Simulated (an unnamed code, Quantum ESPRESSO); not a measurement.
# 1T-ZrSSe, 1 layer: the dipole at a withheld member of a series

**Set-up.** Quantum ESPRESSO 7.5, PBE, GBRV ultrasoft. Cell and atoms are relaxed without a field with a D3(BJ) correction and then held. Sawtooth field with dipole correction, 17 Å of vacuum in the starting cell, Fermi-Dirac smearing of 0.002 Ry; bands along a path at each field. The series steps the field along the normal.

| field along the normal | dipole (e Å) |
| --- | --- |
| 0 V/Å | 0.0020 |
| 0.05 V/Å | 0.0184 |
| 0.1 V/Å | 0.0347 |
| 0.2 V/Å | 0.0674 |
| 0.3 V/Å | 0.1002 |

One more run was made and is withheld. What is the dipole at 0.4 V/Å?

**Worked estimate.** The rows at 0.2 V/Å and 0.3 V/Å give a slope of (0.1002 − (0.0674))/(0.3 − (0.2)) = 0.328, so a straight line gives 0.1330 e Å. A parabola through these and the row at 0.1 V/Å gives 0.1331 e Å.

**The withheld run.** 0.1331 e Å. The line misses by −0.0001 and the parabola by 0.0000 e Å. Both misses are under 5 % of the step from the nearer row.

**Limits.** Ions are held; semilocal gaps are too small; in strong fields empty levels can belong to the vacuum; one stacking. Members without a usable value, or on the other side of zero field or charge, are not listed.

Wall times in the study that this comes from, which may hold more runs than are used here (PBE, ZrSeS, 3 atoms), all on 4 MPI ranks of Intel Xeon Platinum 8375C at 2.90GHz (Ice Lake), shared host:

| program | run | k-mesh | cutoff | runs | wall time |
| --- | --- | --- | --- | --- | --- |
| Quantum ESPRESSO's pw.x | SCF | 12×12×1 | 40 Ry | 11 | 39 to 52 s each |
| Quantum ESPRESSO's pp.x | post-processing | – | – | 11 | 1.5 to 1.6 s each |
| Quantum ESPRESSO's pw.x | bands at fixed density | – | 40 Ry | 11 | 17 to 18 s each |

Each time is that of one step. Some steps read the files of earlier runs, which need not all be listed here.
